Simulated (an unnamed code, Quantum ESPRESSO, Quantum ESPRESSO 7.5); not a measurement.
**1T-PbI2, 1 layer: response to a perpendicular field**

Aim: how 1T-PbI2, 1 layer screens a field along its normal, and what the field does to its bands.

Method: plane-wave DFT, vdW-DF-cx, GBRV ultrasoft pseudopotentials made under PBE (geometry and cross-check by the unnamed code with PAW datasets; geometry under PBE), in Quantum ESPRESSO 7.5.

Report form: the programs' logs are mostly left out.

### Step 1. Starting point

The cell holds 3 atoms: 2 I and 1 Pb. Its edges and angles: a = 4.660 Å, b = 4.660 Å, c = 18.789 Å, α = 90.0°, β = 90.0°, γ = 120.0°. It derives from PbI2. Vacuum lies along c.

### Step 2. Relaxation with the unnamed code

The geometry comes first, from a plane-wave PAW code, so that the later runs on this slab share one structure.

Contents of input.yaml:

```yaml
crystal:
  lattice:
    - [4.66, 0.0, 0.0]
    - [-2.33, 4.0356783816, 0.0]
    - [0.0, 0.0, 18.788854382]
  atoms:
    - { symbol: I, position: [0.6666666667, 0.3333333333, 0.4523958634] }
    - { symbol: Pb, position: [0.0, 0.0, 0.5] }
    - { symbol: I, position: [0.3333333333, 0.6666666667, 0.5476041366] }
kpoints:
  mp_grid: { grid: [6, 6, 1] }
hamiltonian:
  xc: pbe
scf:
  occupations: { method: fermi_dirac, width: 0.05 }
  convergence: { dr2_threshold: 1.0e-08 }
efield:
  axis: 3
  dipole_correction: true
  ramp_position: 0.97
  ramp_width: 0.04
relax:
  f_tol: 0.01
  cell: { fix: [c, alpha, beta] }
output:
  write_potential: true
  write_density: true
  volumetric_format: npy
```

Run with:

```bash
$ dft run input.yaml --threads 4 --pin off --max-ram 8192MiB --backend cpu --events-out ev --progress --plain --runs-dir out
```

Elapsed: 19 s, on 4 threads of Arm Neoverse V1, shared host; peak memory 0.69 GiB; 70 s of CPU time.

Relaxation path:

| step | energy less that of the first step (eV) | largest force component (eV/Å) | pressure (GPa) | volume (Å³) |
| --- | --- | --- | --- | --- |
| 1 | 0.0000 | 4.2263 | 7.33 | 353.35 |
| 2 | -1.9517 | 2.7710 | 4.26 | 366.82 |
| 3 | -3.0091 | 1.7412 | 2.38 | 374.62 |
| 4 | -3.5764 | 0.9317 | 1.09 | 379.13 |
| 5 | -3.8114 | 0.3115 | 0.23 | 377.62 |
| 6 | -3.8570 | 0.0120 | -0.12 | 367.32 |
| 7 | -3.8606 | 0.0340 | -0.11 | 362.44 |
| 8 | -3.8633 | 0.0171 | -0.03 | 355.45 |
| 9 | -3.8634 | 0.0023 | 0.00 | 355.06 |
| 10* | -3.8635 | 0.0023 | 0.00 | 355.06 |

Relaxation steps marked * repeat the geometry before them on a plane-wave basis chosen anew for their cell, so energy and pressure can jump there.

| cell as run | before | after | change |
| --- | --- | --- | --- |
| a (Å) | 4.660 | 4.671 | +0.2 % |
| b (Å) | 4.660 | 4.671 | +0.2 % |

The atoms that moved most (Å, along periodic axes as changes of fractional coordinates times the final cell, across vacuum about the mean position):

| atom | dx | dy | dz | length |
| --- | --- | --- | --- | --- |
| I3 | 0.000 | 0.000 | 0.967 | 0.967 |
| I1 | 0.000 | 0.000 | -0.967 | 0.967 |

Final coordinates:

```xyz
3
Lattice="4.6713 0.0000 0.0000 -2.3356 4.0454 0.0000 0.0000 0.0000 18.7889" Properties=species:S:1:pos:R:3
I     2.3356    1.3485    7.5331
Pb    0.0000    0.0000    9.3944
I     0.0000    2.6969   11.2558
```

This step gave:

| Property | Result |
| --- | --- |
| free energy | -26934.2396 eV |
| Fermi energy | -1.166 eV |
| gap by band count | 2.539 eV |
| symmetry operations | 6 |
| dipole along the normal | 2.25e-5 e·Å |
| vacuum level at the upper face over a Fermi level inside the gap | 5.155 eV |
| vacuum level at the lower face over a Fermi level inside the gap | 5.155 eV |

### Step 3. SCF with pw.x: no field

The zero-field run is the reference. tefield and dipfield are on already, so that all runs share k-points and boundary.

Level of this step: plane-wave DFT, vdW-DF-cx, GBRV ultrasoft pseudopotentials made under PBE (Quantum ESPRESSO 7.5). input_dft overrides the functional of the files.

Contents of f0.in:

```
&control
  prefix = 'f0'
  outdir = './out'
  pseudo_dir = './pseudo'
  calculation = 'scf'
  tprnfor = .true.
  tefield = .true.
  dipfield = .true.
/
&system
  ibrav = 0
  nat = 3
  ntyp = 2
  ecutwfc = 40
  ecutrho = 200
  input_dft = 'vdw-df-cx'
  occupations = 'smearing'
  smearing = 'fd'
  degauss = 0.004
  edir = 3
  emaxpos = 0.97
  eopreg = 0.04
  eamp = 0.0
/
&electrons
  conv_thr = 1e-09
  mixing_beta = 0.4
  electron_maxstep = 120
  mixing_mode = 'plain'
/
ATOMIC_SPECIES
  I   126.9045  i_pbe_v1.uspp.F.UPF
  Pb  207.2000  pb_pbe_v1.uspp.F.UPF
CELL_PARAMETERS angstrom
  4.67125148790437 0.00000000000000 -0.00000000000000
  -2.33562574395218 4.04542245599104 -0.00000000000000
  -0.00000000000000 -0.00000000000000 18.78885438200000
ATOMIC_POSITIONS crystal
  I   0.666666666667 0.333333333333 0.400933274493
  Pb  -0.000000000000 -0.000000000000 0.499999915639
  I   0.333333333333 0.666666666667 0.599066809869
K_POINTS automatic
  6 6 1 0 0 0
```

Run with:

```bash
$ OMP_NUM_THREADS=1 mpirun -n 4 pw.x -nk 2 -in f0.in > f0.out
```

Read from the output:

* free energy: -4007.4893 eV
* Fermi energy: -1.760 eV
* dipole along the normal: -2.08e-5 e·Å
* valence top, on the run's zero: -3.046 eV
* conduction bottom, on the run's zero: -0.5085 eV
* gap by band count: 2.538 eV

The run needed 11 iterations to bring the estimated error under 1e-09 Ry; the largest force on any atom, held or free, is 0.16 eV/Å.

### Step 4. Electrostatic potential

plot_num = 11 writes the bare and Hartree potential. It leaves out exchange and correlation, which fade slowly, so it flattens close to the surface.

Contents of f0.pot.in:

```
&inputpp
  prefix = 'f0'
  outdir = './out'
  filplot = 'f0.pot.dat'
  plot_num = 11
/
```

Run with:

```bash
$ OMP_NUM_THREADS=1 mpirun -n 4 pp.x -in f0.pot.in > f0.pot.out
```

This step gave:

| Item | Value |
| --- | --- |
| slope of the potential above | 8.85e-5 eV/Å |
| upper vacuum line continued to the top atoms, over the valence top | 6.600 eV |
| slope of the potential below | -5.47e-5 eV/Å |
| lower vacuum line continued to the bottom atoms, over the valence top | 6.600 eV |
| vacuum level at the upper face over the valence top of the mesh | 6.600 eV |
| vacuum level at the lower face over the valence top of the mesh | 6.600 eV |

The vacuum is flat to 0.1 meV/Å, so its level is well defined. Inside the slab the curve depends on the local part of the pseudopotentials; only the vacuum level has a meaning of its own.

### Step 5. Bands along a path: no field

A bands run reads the converged density and follows the path given under K_POINTS.

f0.bands.in, as its differences from the input of step 3:

```diff
@@ -1,7 +1,6 @@
 &control
-  prefix = 'f0'
+  prefix = 'f0.bands'
   outdir = './out'
   pseudo_dir = './pseudo'
-  calculation = 'scf'
-  tprnfor = .true.
+  calculation = 'bands'
   tefield = .true.
@@ -23,8 +22,9 @@
   eamp = 0.0
+  nbnd = 20
 /
 &electrons
-  conv_thr = 1e-09
+  conv_thr = 1e-07
   mixing_beta = 0.4
   electron_maxstep = 120
-  mixing_mode = 'plain'
+  mixing_mode = 'local-TF'
 /
@@ -41,3 +41,7 @@
   I   0.333333333333 0.666666666667 0.599066809869
-K_POINTS automatic
-  6 6 1 0 0 0
+K_POINTS crystal_b
+4
+  0.0000000000 0.0000000000 0.0000000000 14
+  0.5000000000 0.0000000000 0.0000000000 14
+  0.3333333333 0.3333333333 0.0000000000 14
+  0.0000000000 0.0000000000 0.0000000000 1
```

Run with:

```bash
$ cp -r out/f0.save out/f0.bands.save
$ cp out/f0.xml out/f0.bands.xml
$ OMP_NUM_THREADS=1 mpirun -n 4 pw.x -nk 4 -in f0.bands.in > f0.bands.out
```

This step gave:

- valence top, on the run's zero: -3.026 eV
- conduction bottom, on the run's zero: -0.5084 eV
- gap by band count: 2.517 eV

Band numbers count within the set of bands kept for display. Electronic bands along the path, in eV, zero at the highest filled level of the SCF mesh; v1 is the highest filled band, c1 the lowest empty one:

| point | v4 | v3 | v2 | v1 | c1 | c2 | c3 | c4 |
| --- | --- | --- | --- | --- | --- | --- | --- | --- |
| Γ | -0.69 | -0.46 | -0.46 | -0.34 | 2.54 | 3.45 | 3.45 | 4.96 |
| halfway | -1.18 | -0.70 | -0.45 | -0.07 | 3.14 | 3.87 | 3.98 | 5.57 |
| M | -1.51 | -0.66 | -0.54 | -0.47 | 3.33 | 4.11 | 4.35 | 5.95 |
| halfway | -1.62 | -0.72 | -0.65 | -0.18 | 3.76 | 3.99 | 4.37 | 6.37 |
| K | -1.91 | -0.71 | -0.71 | -0.06 | 4.01 | 4.01 | 4.48 | 7.16 |
| halfway | -1.09 | -0.74 | -0.56 | 0.00 | 3.49 | 3.71 | 4.07 | 5.77 |
| Γ | -0.69 | -0.46 | -0.46 | -0.34 | 2.54 | 3.45 | 3.45 | 4.96 |

Along this path the valence top lies between K and Γ and the conduction bottom at Γ.

### Step 6. Self-consistent run: field 0.1 V/Å

eamp is the field in Hartree atomic units (1 a.u. = 51.42 V/Å). With dipfield on, it is the field in the vacuum beside an isolated sheet. The run starts from the density of the one before.

f1.in, as its differences from the input of step 3:

```diff
@@ -1,3 +1,3 @@
 &control
-  prefix = 'f0'
+  prefix = 'f1'
   outdir = './out'
@@ -22,3 +22,3 @@
   eopreg = 0.04
-  eamp = 0.0
+  eamp = 0.00194469
 /
@@ -29,2 +29,3 @@
   mixing_mode = 'plain'
+  startingpot = 'file'
 /
```

Run with:

```bash
$ cp -r out/f0.save out/f1.save
$ OMP_NUM_THREADS=1 mpirun -n 4 pw.x -nk 2 -in f1.in > f1.out
```

This step gave:

| Property | Result |
| --- | --- |
| free energy | -4007.4922 eV |
| Fermi energy | -1.767 eV |
| dipole along the normal | 0.05834 e·Å |
| valence top, on the run's zero | -3.033 eV |
| conduction bottom, on the run's zero | -0.4958 eV |
| gap by band count | 2.537 eV |

The dipole goes from -0.0000 to 0.0583 e Å, 0.5836 e Å per V/Å.

### Step 7. Potential by pp.x

Contents of f1.pot.in:

```
&inputpp
  prefix = 'f1'
  outdir = './out'
  filplot = 'f1.pot.dat'
  plot_num = 11
/
```

Run with:

```bash
$ OMP_NUM_THREADS=1 mpirun -n 4 pp.x -in f1.pot.in > f1.pot.out
```

Read from the output:

* slope of the potential above: 0.1001 eV/Å
* upper vacuum line continued to the top atoms, over the valence top: 6.507 eV
* slope of the potential below: 0.09993 eV/Å
* lower vacuum line continued to the bottom atoms, over the valence top: 6.694 eV

The slope in the vacuum is 0.100 eV/Å for an applied 0.10 V/Å, as it should be.

### Step 8. SCF with pw.x: field 0.2 V/Å

f2.in, as its differences from the input of step 6:

```diff
@@ -1,3 +1,3 @@
 &control
-  prefix = 'f1'
+  prefix = 'f2'
   outdir = './out'
@@ -22,3 +22,3 @@
   eopreg = 0.04
-  eamp = 0.00194469
+  eamp = 0.00388938
 /
```

Run with:

```bash
$ cp -r out/f0.save out/f2.save
$ OMP_NUM_THREADS=1 mpirun -n 4 pw.x -nk 2 -in f2.in > f2.out
```

Numbers from this step:

| Item | Value |
| --- | --- |
| free energy | -4007.5010 eV |
| Fermi energy | -1.629 eV |
| dipole along the normal | 0.1167 e·Å |
| valence top, on the run's zero | -3.021 eV |
| conduction bottom, on the run's zero | -0.4844 eV |
| gap by band count | 2.536 eV |

The dipole goes from -0.0000 to 0.1167 e Å, 0.5837 e Å per V/Å.

### Step 9. Electrostatic potential

Contents of f2.pot.in:

```
&inputpp
  prefix = 'f2'
  outdir = './out'
  filplot = 'f2.pot.dat'
  plot_num = 11
/
```

Run with:

```bash
$ OMP_NUM_THREADS=1 mpirun -n 4 pp.x -in f2.pot.in > f2.pot.out
```

Numbers from this step:

- slope of the potential above: 0.2001 eV/Å
- upper vacuum line continued to the top atoms, over the valence top: 6.416 eV
- slope of the potential below: 0.1999 eV/Å
- lower vacuum line continued to the bottom atoms, over the valence top: 6.788 eV

The slope in the vacuum is 0.200 eV/Å for an applied 0.20 V/Å, as it should be.

### Step 10. Bands along a path: field 0.2 V/Å

f2.bands.in, as its differences from the input of step 5:

```diff
@@ -1,3 +1,3 @@
 &control
-  prefix = 'f0.bands'
+  prefix = 'f2.bands'
   outdir = './out'
@@ -21,3 +21,3 @@
   eopreg = 0.04
-  eamp = 0.0
+  eamp = 0.00388938
   nbnd = 20
```

Run with:

```bash
$ cp -r out/f2.save out/f2.bands.save
$ cp out/f2.xml out/f2.bands.xml
$ OMP_NUM_THREADS=1 mpirun -n 4 pw.x -nk 4 -in f2.bands.in > f2.bands.out
```

Read from the output:

```
valence top, on the run's zero       : -3.000 eV
conduction bottom, on the run's zero : -0.4845 eV
gap by band count                    : 2.515 eV
```

Band numbers count within the set of bands kept for display. Electronic bands along the path, in eV, zero at the highest filled level of the SCF mesh; v1 is the highest filled band, c1 the lowest empty one:

| point | v4 | v3 | v2 | v1 | c1 | c2 | c3 | c4 |
| --- | --- | --- | --- | --- | --- | --- | --- | --- |
| Γ | -0.70 | -0.46 | -0.46 | -0.34 | 2.54 | 3.45 | 3.45 | 4.49 |
| halfway | -1.18 | -0.70 | -0.45 | -0.07 | 3.14 | 3.87 | 3.97 | 5.08 |
| M | -1.51 | -0.66 | -0.54 | -0.47 | 3.32 | 4.11 | 4.35 | 5.94 |
| halfway | -1.62 | -0.72 | -0.65 | -0.18 | 3.76 | 3.98 | 4.37 | 6.35 |
| K | -1.91 | -0.72 | -0.69 | -0.06 | 4.00 | 4.00 | 4.48 | 7.05 |
| halfway | -1.09 | -0.74 | -0.56 | 0.00 | 3.49 | 3.71 | 4.07 | 5.27 |
| Γ | -0.70 | -0.46 | -0.46 | -0.34 | 2.54 | 3.45 | 3.45 | 4.49 |

Upper empty bands that drop with the field can be states of the vacuum, held by the sawtooth; they depend on the cell's width.

Along this path the valence top lies between K and Γ and the conduction bottom at Γ.

### Step 11. SCF with pw.x: field -0.2 V/Å

f3.in, as its differences from the input of step 8:

```diff
@@ -1,3 +1,3 @@
 &control
-  prefix = 'f2'
+  prefix = 'f3'
   outdir = './out'
@@ -22,3 +22,3 @@
   eopreg = 0.04
-  eamp = 0.00388938
+  eamp = -0.00388938
 /
```

Run with:

```bash
$ cp -r out/f0.save out/f3.save
$ OMP_NUM_THREADS=1 mpirun -n 4 pw.x -nk 2 -in f3.in > f3.out
```

This step gave:

```
Fermi energy                         : -1.677 eV
dipole along the normal              : -0.1167 e·Å
valence top, on the run's zero       : -3.073 eV
conduction bottom, on the run's zero : -0.5372 eV
gap by band count                    : 2.536 eV
```

The dipole goes from -0.0000 to -0.1167 e Å, 0.5835 e Å per V/Å.

### Step 12. Electrostatic potential

Contents of f3.pot.in:

```
&inputpp
  prefix = 'f3'
  outdir = './out'
  filplot = 'f3.pot.dat'
  plot_num = 11
/
```

Run with:

```bash
$ OMP_NUM_THREADS=1 mpirun -n 4 pp.x -in f3.pot.in > f3.pot.out
```

Numbers from this step:

| Property | Result |
| --- | --- |
| slope of the potential above | -0.1999 eV/Å |
| upper vacuum line continued to the top atoms, over the valence top | 6.788 eV |
| slope of the potential below | -0.2000 eV/Å |
| lower vacuum line continued to the bottom atoms, over the valence top | 6.416 eV |

The slope in the vacuum is -0.200 eV/Å for an applied -0.20 V/Å, as it should be.

Each curve counts from the valence top of its own run.

The potential energy (potential at 0 V/Å) oscillates, so the rows of the table below give means over windows of 1 Å about each position, cut where the curve ends. Its maxima inside the range that stand out by 2 % of the span (Å: eV): 8.5: -0.00814, 10.3: -0.00800. Its minima: 7.5: -7.03, 9.4: -6.23, 11.3: -7.03.

The runs together. The potential energy by z; means over each step:

| z (Å) | potential at 0 V/Å (eV) | potential at 0.1 V/Å (eV) | potential at 0.2 V/Å (eV) | potential at -0.2 V/Å (eV) |
| --- | --- | --- | --- | --- |
| 0 | 6.60 | 6.03 | 5.47 | 7.74 |
| 1 | 6.60 | 6.04 | 5.48 | 7.72 |
| 2 | 6.60 | 6.14 | 5.68 | 7.52 |
| 3 | 6.60 | 6.24 | 5.88 | 7.32 |
| 4 | 6.60 | 6.34 | 6.08 | 7.12 |
| 5 | 6.56 | 6.40 | 6.24 | 6.89 |
| 6 | 5.92 | 5.84 | 5.77 | 6.07 |
| 7 | -1.50 | -1.53 | -1.56 | -1.45 |
| 8 | -3.72 | -3.73 | -3.75 | -3.69 |
| 9 | -3.74 | -3.74 | -3.75 | -3.73 |
| 10 | -2.51 | -2.51 | -2.50 | -2.53 |
| 11 | -5.00 | -4.98 | -4.97 | -5.03 |
| 12 | 0.909 | 0.943 | 0.977 | 0.840 |
| 13 | 6.23 | 6.32 | 6.41 | 6.05 |
| 14 | 6.58 | 6.76 | 6.95 | 6.21 |
| 15 | 6.60 | 6.88 | 7.16 | 6.04 |
| 16 | 6.60 | 6.98 | 7.36 | 5.84 |
| 17 | 6.60 | 7.08 | 7.56 | 5.64 |
| 18 | 6.60 | 7.11 | 7.62 | 5.58 |

### Step 13. Band structure: field -0.2 V/Å

f3.bands.in, as its differences from the input of step 10:

```diff
@@ -1,3 +1,3 @@
 &control
-  prefix = 'f2.bands'
+  prefix = 'f3.bands'
   outdir = './out'
@@ -21,3 +21,3 @@
   eopreg = 0.04
-  eamp = 0.00388938
+  eamp = -0.00388938
   nbnd = 20
```

Run with:

```bash
$ cp -r out/f3.save out/f3.bands.save
$ cp out/f3.xml out/f3.bands.xml
$ OMP_NUM_THREADS=1 mpirun -n 4 pw.x -nk 4 -in f3.bands.in > f3.bands.out
```

Read from the output:

| Property | Result |
| --- | --- |
| valence top, on the run's zero | -3.053 eV |
| conduction bottom, on the run's zero | -0.5373 eV |
| gap by band count | 2.515 eV |

Band numbers count within the set of bands kept for display. Electronic bands along the path, in eV, zero at the highest filled level of the SCF mesh; v1 is the highest filled band, c1 the lowest empty one:

| point | v4 | v3 | v2 | v1 | c1 | c2 | c3 | c4 |
| --- | --- | --- | --- | --- | --- | --- | --- | --- |
| Γ | -0.70 | -0.46 | -0.46 | -0.34 | 2.54 | 3.45 | 3.45 | 4.56 |
| halfway | -1.18 | -0.70 | -0.45 | -0.07 | 3.14 | 3.87 | 3.97 | 5.14 |
| M | -1.51 | -0.66 | -0.54 | -0.47 | 3.32 | 4.11 | 4.35 | 5.94 |
| halfway | -1.62 | -0.72 | -0.65 | -0.18 | 3.76 | 3.98 | 4.37 | 6.35 |
| K | -1.91 | -0.72 | -0.69 | -0.06 | 4.00 | 4.00 | 4.48 | 7.05 |
| halfway | -1.09 | -0.74 | -0.56 | 0.00 | 3.49 | 3.71 | 4.07 | 5.34 |
| Γ | -0.70 | -0.46 | -0.46 | -0.34 | 2.54 | 3.45 | 3.45 | 4.56 |

Upper empty bands that drop with the field can be states of the vacuum, held by the sawtooth; they depend on the cell's width.

Along this path the valence top lies between K and Γ and the conduction bottom at Γ.

### Step 14. Density by pp.x

plot_num = 0 writes the valence density.

Contents of f0.rho.in:

```
&inputpp
  prefix = 'f0'
  outdir = './out'
  filplot = 'f0.rho.dat'
  plot_num = 0
/
```

Run with:

```bash
$ OMP_NUM_THREADS=1 mpirun -n 4 pp.x -in f0.rho.in > f0.rho.out
```

Read from the output:

```
electrons by integration : 28.00 e
```

Mean over planes. The valence density, planar mean by z:

| z (Å) | valence density, planar mean (e/Å³) |
| --- | --- |
| 3.5 | 1.8e-5 |
| 4.0 | 7.2e-5 |
| 4.5 | 3.0e-4 |
| 5.0 | 0.00125 |
| 5.5 | 0.00517 |
| 6.0 | 0.0222 |
| 6.5 | 0.0834 |
| 7.0 | 0.161 |
| 7.5 | 0.201 |
| 8.0 | 0.191 |
| 8.5 | 0.209 |
| 9.0 | 0.466 |
| 9.5 | 0.533 |
| 10.0 | 0.314 |
| 10.5 | 0.199 |
| 11.0 | 0.191 |
| 11.5 | 0.178 |
| 12.0 | 0.140 |
| 12.5 | 0.0497 |
| 13.0 | 0.0121 |
| 13.5 | 0.00281 |
| 14.0 | 6.9e-4 |
| 14.5 | 1.7e-4 |
| 15.0 | 4.1e-5 |

Valence density in the ca plane at fractional y = 0.333, with atoms of I within 0.2 Å of it. It is the smooth field of the valence electrons, not physical close to the nuclei.

Ten steps, logarithmic in the rise over the least value, from '0' (0.00 × 1e-1 e/Å³) to '9' (9.37 × 1e-1 e/Å³), each cell a mean:
```
00000000000001357777644444443210000000000000
00000000000012578888753222221100000000000000
00000000000013688988863211111000000000000000
00000000000013688998863211111000000000000000
00000000000013579889753222221100000000000000
00000000000002357887644334443210000000000000
00000000000001234555555555654310000000000000
00000000000000112334456666765320000000000000
00000000000000012334556666765320000000000000
00000000000000134555555556654310000000000000
```
Columns run along c (18.8 Å), rows up along a (4.7 Å). Atoms in or near the plane, at fractional coordinates: I at (0.40, 0.67).

The density integrates to 28.000 electrons, as the 28 of the input ask.

### Step 15. Density by pp.x

Contents of f2.rho.in:

```
&inputpp
  prefix = 'f2'
  outdir = './out'
  filplot = 'f2.rho.dat'
  plot_num = 0
/
```

Run with:

```bash
$ OMP_NUM_THREADS=1 mpirun -n 4 pp.x -in f2.rho.in > f2.rho.out
```

[end of part 1 of 2]

[Logs are printed without paths, hosts, clocks, repeated set-up lines and the standing remarks that a program may print on its own settings, such as how far it seeks lower states.]

[Hosts, paths, dates, database ids (printed as entryN), source tags and the programs' standing remarks are cut or masked in the printed files.]

[Maps of the electrostatic potential energy from the unnamed code leave out the sawtooth potential of an applied field or a dipole correction, so their vacuum need not be flat; planar profiles and work functions include it.]
